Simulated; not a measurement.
# Simulated STM of W(110)-(rectangular two-atom cell)-Na, hollow site, part 2 of 3

What would an STM show on W(110)-(rectangular two-atom cell)-Na, hollow site at several biases?

Plane-wave DFT, LDA, built-in PAW (the session's first sound run).

So far. Step 2 (Relaxing the slab): The work function of the upper face is 2.45 eV.

### 3. Images and spectra

This step: plane-wave DFT, LDA, built-in PAW; Tersoff-Hamann images.

In the Tersoff-Hamann model the current follows the density of the states between the Fermi level and the bias, at the tip's place. That density is a faint tail, so the mesh is dense, empty bands are added and converged tightly, and narrow windows give the spectrum.

Contents of input.yaml:

```yaml
crystal:
  lattice:
    - [4.4689148571, 0.0, 0.0]
    - [0.0, 3.16, 0.0]
    - [0.0, 0.0, 26.683316124]
  atoms:
    - { symbol: W, position: [0.0, 0.0, 0.3185511111] }
    - { symbol: W, position: [0.5, 0.5, 0.3185511111] }
    - { symbol: W, position: [0.0, 0.5, 0.4022909813] }
    - { symbol: W, position: [0.5, 0.0, 0.4022909813] }
    - { symbol: W, position: [-2.19809e-05, 0.0, 0.4844652695] }
    - { symbol: W, position: [0.4999784607, 0.5, 0.4847896645] }
    - { symbol: W, position: [-4.53974e-05, 0.5, 0.5640435035] }
    - { symbol: W, position: [0.4999515163, 0.0, 0.5661626263] }
    - { symbol: Na, position: [0.9999834122, 0.0, 0.6621591461] }
kpoints:
  mp_grid: { grid: [14, 20, 1] }
hamiltonian:
  xc: lda
scf:
  occupations: { method: fermi_dirac, width: 0.05 }
  convergence: { dr2_threshold: 1.0e-09 }
  n_extra_bands: 20
efield:
  axis: 3
  dipole_correction: true
  ramp_position: 0.97
  ramp_width: 0.06
output:
  band_densities:
    - { e_range: [-0.3, 0] }
    - { e_range: [-1.0, 0] }
    - { e_range: [-2.0, 0] }
    - { e_range: [0, 0.3] }
    - { e_range: [0, 1.0] }
    - { e_range: [0, 2.0] }
    - { e_range: [-2.0, -1.8] }
    - { e_range: [-1.8, -1.6] }
    - { e_range: [-1.6, -1.4] }
    - { e_range: [-1.4, -1.2] }
    - { e_range: [-1.2, -1.0] }
    - { e_range: [-1.0, -0.8] }
    - { e_range: [-0.8, -0.6] }
    - { e_range: [-0.6, -0.4] }
    - { e_range: [-0.4, -0.2] }
    - { e_range: [-0.2, 0.0] }
    - { e_range: [0.0, 0.2] }
    - { e_range: [0.2, 0.4] }
    - { e_range: [0.4, 0.6] }
    - { e_range: [0.6, 0.8] }
    - { e_range: [0.8, 1.0] }
    - { e_range: [1.0, 1.2] }
    - { e_range: [1.2, 1.4] }
    - { e_range: [1.4, 1.6] }
    - { e_range: [1.6, 1.8] }
    - { e_range: [1.8, 2.0] }
  band_residual_tolerance: 0.0001
  dos: { projected: true, e_range: [-5, 4] }
  write_potential: true
  write_density: true
  volumetric_format: npy
```

Run with:

```sh
dft run input.yaml --threads 4 --pin off --max-ram 6144MiB --backend cpu --events-out ev --progress --plain --runs-dir out
```

Numbers of over 12 decimals in the logs are rounded to 6 here.

Output:

```text
[...]
Crystal: 9 atoms, lattice volume = 376.816 Å³
Basis set: ecut = 420 eV, 7381 PW (Γ)
Bands: 81, of which v1, the nominal top of the filled ones, is band 61 counted from 1 (60 counted from 0)
Symmetry: 2 space group operations
[...]
k-points: 88 of 280 (time reversal used)
[...]
SCF iter   1: F=—  HF=-82499.695093 eV  |F-HF|=—  |Δ(HF+E_count)|=         —  Δρ=9.88e-3  dr2=4.42e0  ethr=1.77e-3  p=0.251 e·Å  D=1.20e-1 V/Å  ΔV_dip=-3.21 eV  dr2_dipole=6.86e-1  V_vac-E_F(+/−)=2.29/5.50 eV  ⟨swp⟩=8.0  Hψ=32289  notcnv=0  defer=201
[...]
SCF iter  11: F=-82499.494665 eV  HF=-82499.494665 eV  |F-HF|=1.89e-10  |Δ(HF+E_count)|=  4.51e-10  Δρ=2.16e-7  dr2=5.33e-10  ethr=1.00e-12  p=0.214 e·Å  D=1.03e-1 V/Å  ΔV_dip=-2.74 eV  dr2_dipole=2.90e-11  V_vac-E_F(+/−)=2.45/5.19 eV  ⟨swp⟩=17.5  Hψ=28985  notcnv=0
SCF 1 converged in 11 iterations: F = -82499.494665 eV  dr2 = 5.33e-10
[...]
NSCF: frozen V_eff on 7 k-points
efield: sawtooth ramp at fractional position 0.9700 (kept from the solve that this one continues, or follows in the run), width 0.0600; the density the first Hamiltonian is built on has a dipole p = 0.214 e·Å; the dipole correction subtracts the counter field D = 1.03e-1 V/Å, which shifts the + side's vacuum level by -2.74 eV against the − side's; the planar-averaged density in the ramp window peaks in size at 5.3e-6 e/Å³
[...]
SCF converged after 11 iterations
Free energy (F): -82499.494665 eV
[...]
Internal energy: -82499.439541 eV  (E = F + TS)
E sigma→0 (E₀):  -82499.467103 eV
Entropy (-TS):   -0.055124 eV (-6.125 meV/atom)
Fermi energy:    5.527734 eV
Dipole field:    D = 0.102756 V/Å  (p = 0.213980 e·Å, saw-weighted, corrected)
Work function:   Φ+ = 2.4522 eV   Φ− = 5.1941 eV
[...]
--- Band table (eV; the first three rows and the last of 88) ---
  k-point 0: bands = [... 57 lower, 4.7316, 5.5073, 5.9495, 6.0779, 6.2786, 6.3160, 6.6209, 6.6316, ... 16 higher]
  k-point 1: bands = [... 57 lower, 4.7860, 5.4931, 5.7754, 6.0595, 6.2030, 6.4181, 6.6513, 6.7866, ... 16 higher]
  k-point 2: bands = [... 57 lower, 4.8644, 5.4025, 5.4953, 6.0015, 6.0557, 6.6518, 6.7168, 6.9756, ... 16 higher]
  k-point 87: bands = [... 57 lower, 6.1257, 6.2137, 6.2899, 7.2131, 7.3678, 7.3794, 7.4064, 7.6085, ... 16 higher]
--- Band densities, each state counted as filled ---
  window                                       electrons  max residual (eV)  cut levels
  e_range: [-0.3, 0]                            2.050000             6.0e-6           0
  e_range: [-1, 0]                              6.214286             6.0e-6           0
  e_range: [-2, 0]                             15.292857             6.0e-6           0
  e_range: [0, 0.3]                             2.021429             4.3e-5           0
  e_range: [0, 1]                               7.278571             4.8e-5           0
  e_range: [0, 2]                              17.250000             4.8e-5           0
  e_range: [-2, -1.8]                           1.964286             2.5e-6           0
  e_range: [-1.8, -1.6]                         1.892857             2.8e-6           0
  e_range: [-1.6, -1.4]                         2.350000             2.7e-6           0
  e_range: [-1.4, -1.2]                         1.750000             3.2e-6           0
  e_range: [-1.2, -1]                           1.121429             2.6e-6           0
  e_range: [-1, -0.8]                           1.207143             2.8e-6           0
  e_range: [-0.8, -0.6]                         1.257143             2.8e-6           0
  e_range: [-0.6, -0.4]                         1.421429             2.8e-6           0
  e_range: [-0.4, -0.2]                         0.907143             3.0e-6           0
  e_range: [-0.2, 0]                            1.421429             6.0e-6           0
  e_range: [0, 0.2]                             1.228571             4.3e-5           0
  e_range: [0.2, 0.4]                           1.328571             4.8e-5           0
  e_range: [0.4, 0.6]                           1.707143             4.5e-5           0
  e_range: [0.6, 0.8]                           1.621429             3.9e-5           0
  e_range: [0.8, 1]                             1.392857             3.4e-5           0
  e_range: [1, 1.2]                             1.950000             4.0e-5           0
  e_range: [1.2, 1.4]                           1.950000             3.5e-5           0
  e_range: [1.4, 1.6]                           1.828571             4.6e-5           0
  e_range: [1.6, 1.8]                           2.157143             3.4e-5           0
  e_range: [1.8, 2]                             2.085714             3.5e-5           0
```

The job ended after 1.7 min (4 threads of Intel Xeon Platinum 8175M at 2.50GHz (Skylake/Cascade Lake), shared host; peak memory 2.9 GiB).

Numbers from this step:

| Item | Value |
| --- | --- |
| energy at zero smearing | -82499.4671 eV |
| work function, upper face | 2.452 eV |
| work function, lower face | 5.194 eV |
| dipole along the normal | 0.2140 e·Å |
| decay constant at -0.3 V | 0.7014 Å⁻¹ |
| decay constant at -1 V | 0.7403 Å⁻¹ |
| decay constant at -2 V | 0.7592 Å⁻¹ |
| decay constant at +0.3 V | 0.6771 Å⁻¹ |
| decay constant at +1 V | 0.6344 Å⁻¹ |
| step between the vacuum levels | -2.742 eV |

Tip height over the top atom over a1 and a2. Constant current at the density 6.552e-04 e/Å^3, sample bias -0.3 V.

Ten even steps from '0' (2.86 Å) to '9' (3.11 Å):
```
999987765432100000123456778999
999987765432100000123456778999
999987765432100000123456778999
999987765432100000123456778999
999987765432100000123456778999
999987765432100000123456778999
999987665432100000123456678999
999987665322100000122356678999
999987654321100000122345678999
999987654321100000112345678999
999987654321100000112345678999
999987654321100000112345678999
999987654321100000112345678999
999987654321100000112345678999
999987654321100000122345678999
999987665322100000122356678999
999987665432100000123456678999
999987765432100000123456778999
999987765432100000123456778999
999987765432100000123456778999
999987765432100000123456778999
999987765432100000123456778999
999987765432100000123456778999
999987765432100000123456778999
```
Columns: a1 from 0 to 0.967; rows upwards: a2 from 0 to 0.958.

Tip height over the top atom over a1 and a2. Constant current at the density 9.673e-04 e/Å^3, sample bias -1 V.

Ten even steps from '0' (2.86 Å) to '9' (3.11 Å):
```
999987765432100000123456778999
999987765432100000123456778999
999987765432100000123456778999
999987765432100000123456778999
999987765432100000123456778999
999987765432100000123456778999
999987665432100000123456678999
999987665322100000122356678999
999987655322100000122355678999
999987654321100000112345678999
999987654321100000112345678999
999987654321100000112345678999
999987654321100000112345678999
999987654321100000112345678999
999987655322100000122355678999
999987665322100000122356678999
999987665432100000123456678999
999987765432100000123456778999
999987765432100000123456778999
999987765432100000123456778999
999987765432100000123456778999
999987765432100000123456778999
999987765432100000123456778999
999987765432100000123456778999
```
Columns: a1 from 0 to 0.967; rows upwards: a2 from 0 to 0.958.

Tip height over the top atom over a1 and a2. Constant current at the density 1.099e-04 e/Å^3, sample bias -1 V.

Values in Å, 12 rows by 16 columns, each cell a mean:
```
4.539 4.535 4.525 4.511 4.497 4.482 4.468 4.460 4.458 4.463 4.474 4.489 4.503 4.518 4.530 4.537
4.539 4.534 4.525 4.511 4.496 4.481 4.468 4.460 4.458 4.463 4.474 4.488 4.503 4.518 4.530 4.537
4.538 4.534 4.524 4.511 4.496 4.481 4.468 4.460 4.458 4.463 4.474 4.488 4.503 4.518 4.529 4.537
4.538 4.534 4.524 4.511 4.496 4.481 4.468 4.459 4.457 4.463 4.474 4.488 4.503 4.518 4.529 4.536
4.538 4.534 4.524 4.511 4.496 4.481 4.467 4.459 4.457 4.462 4.473 4.488 4.503 4.518 4.529 4.536
4.538 4.534 4.524 4.511 4.496 4.481 4.467 4.459 4.457 4.462 4.473 4.488 4.503 4.517 4.529 4.536
4.538 4.534 4.524 4.511 4.496 4.481 4.467 4.459 4.457 4.462 4.473 4.488 4.503 4.518 4.529 4.536
4.538 4.534 4.524 4.511 4.496 4.481 4.468 4.459 4.457 4.463 4.473 4.488 4.503 4.518 4.529 4.536
4.538 4.534 4.524 4.511 4.496 4.481 4.468 4.459 4.457 4.463 4.474 4.488 4.503 4.518 4.529 4.536
4.538 4.534 4.525 4.511 4.496 4.481 4.468 4.460 4.458 4.463 4.474 4.488 4.503 4.518 4.529 4.537
4.539 4.534 4.525 4.511 4.496 4.481 4.468 4.460 4.458 4.463 4.474 4.488 4.503 4.518 4.530 4.537
4.539 4.535 4.525 4.512 4.497 4.482 4.468 4.460 4.458 4.463 4.474 4.489 4.504 4.518 4.530 4.537
```
Columns: a1 from 0 to 0.967; rows upwards: a2 from 0 to 0.958.

Tip height over the top atom over a1 and a2. Constant current at the density 1.181e-04 e/Å^3, sample bias -2 V.

Values in Å, 12 rows by 16 columns, each cell a mean:
```
4.539 4.535 4.525 4.512 4.496 4.481 4.468 4.459 4.457 4.463 4.474 4.488 4.504 4.519 4.530 4.537
4.539 4.535 4.525 4.512 4.496 4.481 4.468 4.459 4.457 4.463 4.474 4.488 4.504 4.518 4.530 4.537
4.539 4.535 4.525 4.511 4.496 4.481 4.467 4.459 4.457 4.462 4.473 4.488 4.503 4.518 4.530 4.537
4.539 4.534 4.525 4.511 4.496 4.481 4.467 4.459 4.457 4.462 4.473 4.488 4.503 4.518 4.530 4.537
4.538 4.534 4.524 4.511 4.496 4.480 4.467 4.458 4.456 4.462 4.473 4.487 4.503 4.518 4.529 4.537
4.538 4.534 4.524 4.511 4.496 4.480 4.467 4.458 4.456 4.462 4.473 4.487 4.503 4.518 4.529 4.537
4.538 4.534 4.524 4.511 4.496 4.480 4.467 4.458 4.456 4.462 4.473 4.487 4.503 4.518 4.529 4.537
4.539 4.534 4.524 4.511 4.496 4.480 4.467 4.459 4.457 4.462 4.473 4.487 4.503 4.518 4.529 4.537
4.539 4.535 4.525 4.511 4.496 4.481 4.467 4.459 4.457 4.462 4.473 4.488 4.503 4.518 4.530 4.537
4.539 4.535 4.525 4.511 4.496 4.481 4.468 4.459 4.457 4.463 4.473 4.488 4.503 4.518 4.530 4.537
4.539 4.535 4.525 4.512 4.496 4.481 4.468 4.459 4.457 4.463 4.474 4.488 4.504 4.519 4.530 4.537
4.539 4.535 4.525 4.512 4.496 4.481 4.468 4.459 4.457 4.463 4.474 4.488 4.504 4.519 4.530 4.537
```
Columns: a1 from 0 to 0.967; rows upwards: a2 from 0 to 0.958.

Density over a1 and a2. Constant height 4.5 Å over the top atom, sample bias +0.3 V.

Ten even steps from '_' (1.25 × 1e-4 e/Å³) to '@' (1.44 × 1e-4 e/Å³):
```
@@@@@@@@%%##**++==--::....__________....::--==++**##%%@@@@@@
@@@@@@@@%%##**++==--::....__________....::--==++**##%%@@@@@@
@@@@@@@@%%##**++==--::....__________....::--==++**##%%@@@@@@
@@@@@@@@%%##**++==--::....__________....::--==++**##%%@@@@@@
@@@@@@%%%%##**++==--::....__________....::--==++**##%%%%@@@@
@@@@@@%%%%##**++==--::..______________..::--==++**##%%%%@@@@
@@@@@@%%%%##**++==--::..______________..::--==++**##%%%%@@@@
@@@@@@%%%%##**++==--::..______________..::--==++**##%%%%@@@@
@@@@@@%%%%##**++==--::..______________..::--==++**##%%%%@@@@
@@@@@@%%%%##**++==--::..______________..::--==++**##%%%%@@@@
@@@@@@%%%%##**++==--::..______________..::--==++**##%%%%@@@@
@@@@@@%%%%##**++==--::..______________..::--==++**##%%%%@@@@
@@@@@@%%%%##**++==--::..______________..::--==++**##%%%%@@@@
@@@@@@%%%%##**++==--::..______________..::--==++**##%%%%@@@@
@@@@@@%%%%##**++==--::..______________..::--==++**##%%%%@@@@
@@@@@@%%%%##**++==--::..______________..::--==++**##%%%%@@@@
@@@@@@%%%%##**++==--::..______________..::--==++**##%%%%@@@@
@@@@@@%%%%##**++==--::..______________..::--==++**##%%%%@@@@
@@@@@@%%%%##**++==--::....__________....::--==++**##%%%%@@@@
@@@@@@@@%%##**++==--::....__________....::--==++**##%%@@@@@@
@@@@@@@@%%##**++==--::....__________....::--==++**##%%@@@@@@
@@@@@@@@%%##**++==--::....__________....::--==++**##%%@@@@@@
@@@@@@@@%%##**++==--::....__________....::--==++**##%%@@@@@@
@@@@@@@@%%##**++==--::....__________....::--==++**##%%@@@@@@
```
Columns: a1 from 0 to 0.967; rows upwards: a2 from 0 to 0.958.

Local density of states 4 A over the top atom against energy, zero at the Fermi level; values in e/(Å³ eV):

| energy (eV) | mean over the cell | over Na (atom 9) |
| --- | --- | --- |
| -1.90 | 1.3e-5 | 1.4e-5 |
| -1.70 | 2.4e-5 | 2.5e-5 |
| -1.50 | 2.6e-5 | 2.8e-5 |
| -1.30 | 3.0e-5 | 3.1e-5 |
| -1.10 | 1.6e-5 | 1.7e-5 |
| -0.90 | 7.1e-5 | 7.4e-5 |
| -0.70 | 1.1e-4 | 1.2e-4 |
| -0.50 | 1.0e-4 | 1.1e-4 |
| -0.30 | 1.7e-4 | 1.8e-4 |
| -0.10 | 7.2e-4 | 7.5e-4 |
| 0.10 | 4.6e-4 | 4.8e-4 |
| 0.30 | 0.00114 | 0.00119 |
| 0.50 | 0.00230 | 0.00238 |
| 0.70 | 0.00172 | 0.00183 |
| 0.90 | 0.00146 | 0.00157 |
| 1.10 | 0.00191 | 0.00209 |
| 1.30 | 0.00229 | 0.00252 |
| 1.50 | 0.00122 | 0.00133 |
| 1.70 | 0.00220 | 0.00235 |
| 1.90 | 0.00159 | 0.00155 |

States from 0 to 1 eV. Table of planar mean of the window's density by height over the top atom:

| height over the top atom (Å) | planar mean of the window's density (e/Å³) |
| --- | --- |
| 1.50 | 0.0150 |
| 1.75 | 0.0134 |
| 2.00 | 0.0115 |
| 2.25 | 0.00950 |
| 2.50 | 0.00765 |
| 2.75 | 0.00602 |
| 3.00 | 0.00464 |
| 3.25 | 0.00352 |
| 3.50 | 0.00263 |
| 3.75 | 0.00194 |
| 4.00 | 0.00142 |
| 4.25 | 0.00102 |
| 4.50 | 7.3e-4 |
| 4.75 | 5.2e-4 |
| 5.00 | 3.7e-4 |
| 5.25 | 2.6e-4 |
| 5.50 | 1.8e-4 |
| 5.75 | 1.3e-4 |
| 6.00 | 8.7e-5 |
| 6.25 | 6.0e-5 |
| 6.50 | 4.1e-5 |
| 6.75 | 2.8e-5 |
| 7.00 | 1.9e-5 |
| 7.25 | 1.3e-5 |

Projected DOS per atom over height of the atomic layer and energy from the Fermi level. Layers: W2 W2 W2 W2 Na from below.

Ten even steps from '_' (0.01 states/eV) to '@' (1.79 states/eV), each cell a mean:
```
==--====__
++**##**__
##%%%%##__
%%##****__
********..
******++..
******++..
++====++::
**----++::
++::::++::
++....==..
++::::++..
**::::==__
@@++++##..
##++++%%..
**++++##..
%%##**%%..
++@@@@**__
::====--__
--==----__
++++++==__
--++**==__
```
Columns: height of the atomic layer (Å) from 8.5 to 17.7 (not evenly spaced); rows upwards: energy from the Fermi level (eV) from -4.97 to 3.92.

Band density in the ca plane at fractional y = 0.000, with atoms of W and Na within 0.2 Å of it.

Ten steps, logarithmic in the rise over the least value, from '0' (0.000 Å⁻³) to '9' (0.053 Å⁻³), each cell a mean:
```
99975334556777765566654325633443321100000000
88764444455677655566665432234443221100000000
76555555545566555567765543344433221100000000
76555677554554455777776544444333221100000000
66566777765444467998887544443332211100000000
66567878875543469998997654433332211100000000
66567778865443468998987654443332211100000000
66556677655444456888876544444333221100000000
76555566544555545677776544444433221100000000
77654455445677655567665443334433221100000000
99864334556777665566655423424443321100000000
89975334556877765566654336733443321100000000
```
Columns run along c (16.0 Å, from fractional 0.31 to 0.91 of the cell), rows up along a (4.5 Å). Atoms in or near the plane, at fractional coordinates: W at (0.32, 0.00), W at (0.40, 0.50), W at (0.48, 0.00), W at (0.57, 0.50), Na at (0.66, 0.00).

Band density in the ca plane at fractional y = 0.000, with atoms of W and Na within 0.2 Å of it.

Values in Å⁻³, 7 rows by 16 columns, each cell a mean:
```
0.12 0.02 0.01 0.02 0.06 0.04 0.03 0.04 0.01 0.01 0.01 0.00 0.00 0.00 0.00 0.00
0.04 0.01 0.02 0.01 0.03 0.02 0.03 0.05 0.02 0.01 0.01 0.00 0.00 0.00 0.00 0.00
0.03 0.03 0.05 0.02 0.01 0.02 0.09 0.07 0.02 0.01 0.01 0.00 0.00 0.00 0.00 0.00
0.03 0.04 0.05 0.04 0.01 0.03 0.12 0.10 0.02 0.01 0.00 0.00 0.00 0.00 0.00 0.00
0.03 0.02 0.04 0.02 0.01 0.01 0.07 0.06 0.02 0.01 0.01 0.00 0.00 0.00 0.00 0.00
0.06 0.01 0.01 0.01 0.04 0.02 0.03 0.05 0.02 0.00 0.01 0.00 0.00 0.00 0.00 0.00
0.12 0.03 0.01 0.03 0.06 0.04 0.03 0.03 0.01 0.02 0.01 0.00 0.00 0.00 0.00 0.00
```
Columns run along c (16.0 Å, from fractional 0.31 to 0.91 of the cell), rows up along a (4.5 Å). Atoms in or near the plane, at fractional coordinates: W at (0.32, 0.00), W at (0.40, 0.50), W at (0.48, 0.00), W at (0.57, 0.50), Na at (0.66, 0.00).

(Part 2 of 3 ends here.)

[Logs are printed without paths, hosts, clocks, repeated set-up lines and the standing remarks that a program may print on its own settings, such as how far it seeks lower states.]

[Hosts, paths, dates, database ids (printed as entryN), source tags and the programs' standing remarks are cut or masked in the printed files.]
